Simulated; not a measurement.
# Calculated records

```json
{"subject": "Simulated STM of Au(100)-(2x1)-Li, hollow site", "lattice_ang": [[5.77, 0.0, 0.0], [0.0, 2.885, 0.0], [0.0, 0.0, 24.8769]], "atoms": [["Au", 0.25, 0.5, 0.3417], ["Au", 0.75, 0.5, 0.3417], ["Au", 0.0, 0.0, 0.4237], ["Au", 0.5, 0.0, 0.4237], ["Au", 0.25, 0.5, 0.51], ["Au", 0.75, 0.5, 0.5097], ["Au", 0.994, 0.0, 0.5987], ["Au", 0.506, 0.0, 0.5987], ["Li", 0.25, 0.5, 0.6615]], "method": "plane-wave DFT, PBE, built-in PAW; Tersoff-Hamann images (and 3 further levels or steps)", "program": "unnamed code", "settings_of_one_run": "cutoff 420 eV, 10×20×1 k-mesh, Fermi-Dirac occupations, smearing width 0.05 eV, surface Au(100)-(2x1)-Li, hollow site, biases (-0.2, -0.7, -1.5, 0.2, 0.7, 1.5) V, heights (3.5) Å, PAW set soft 2", "cost": "6 runs, 4.1 min in all on 4 threads of Intel Xeon Platinum 8488C (Sapphire Rapids), shared host (the runs of this entry)", "notes": "The program’s warnings: xc potential rough in thin density. The in-plane cell was held at the value typed in, not relaxed. Spin-orbit coupling is left out, which matters for the bands of elements this heavy.", "results": {"work_function": "2.61 eV", "filled_states_sample_bias_minus_0p2_v_setpoint_the_mean_density_at_3p5_a": "corrugation 0.50 Å, highest 1.4 Å off the nearest upper atom (Li)", "filled_states_sample_bias_minus_0p7_v_setpoint_the_mean_density_at_3p5_a": "corrugation 0.51 Å, highest 1.4 Å off the nearest upper atom (Li)", "filled_states_sample_bias_minus_1p5_v_setpoint_the_mean_density_at_3p5_a": "corrugation 0.47 Å, highest 1.4 Å off the nearest upper atom (Li)", "empty_states_sample_bias_plus_0p2_v_setpoint_the_mean_density_at_3p5_a": "corrugation 0.69 Å, highest 1.4 Å off the nearest upper atom (Li)", "empty_states_sample_bias_plus_0p7_v_setpoint_the_mean_density_at_3p5_a": "corrugation 0.75 Å, highest 1.4 Å off the nearest upper atom (Li)", "empty_states_sample_bias_plus_1p5_v_setpoint_the_mean_density_at_3p5_a": "corrugation 1.1 Å, highest 1.4 Å off the nearest upper atom (Li)"}}
```

[Logs are printed without paths, hosts, clocks, repeated set-up lines and the standing remarks that a program may print on its own settings, such as how far it seeks lower states.]

[Hosts, paths, dates, database ids (printed as entryN), source tags and the programs' standing remarks are cut or masked in the printed files.]
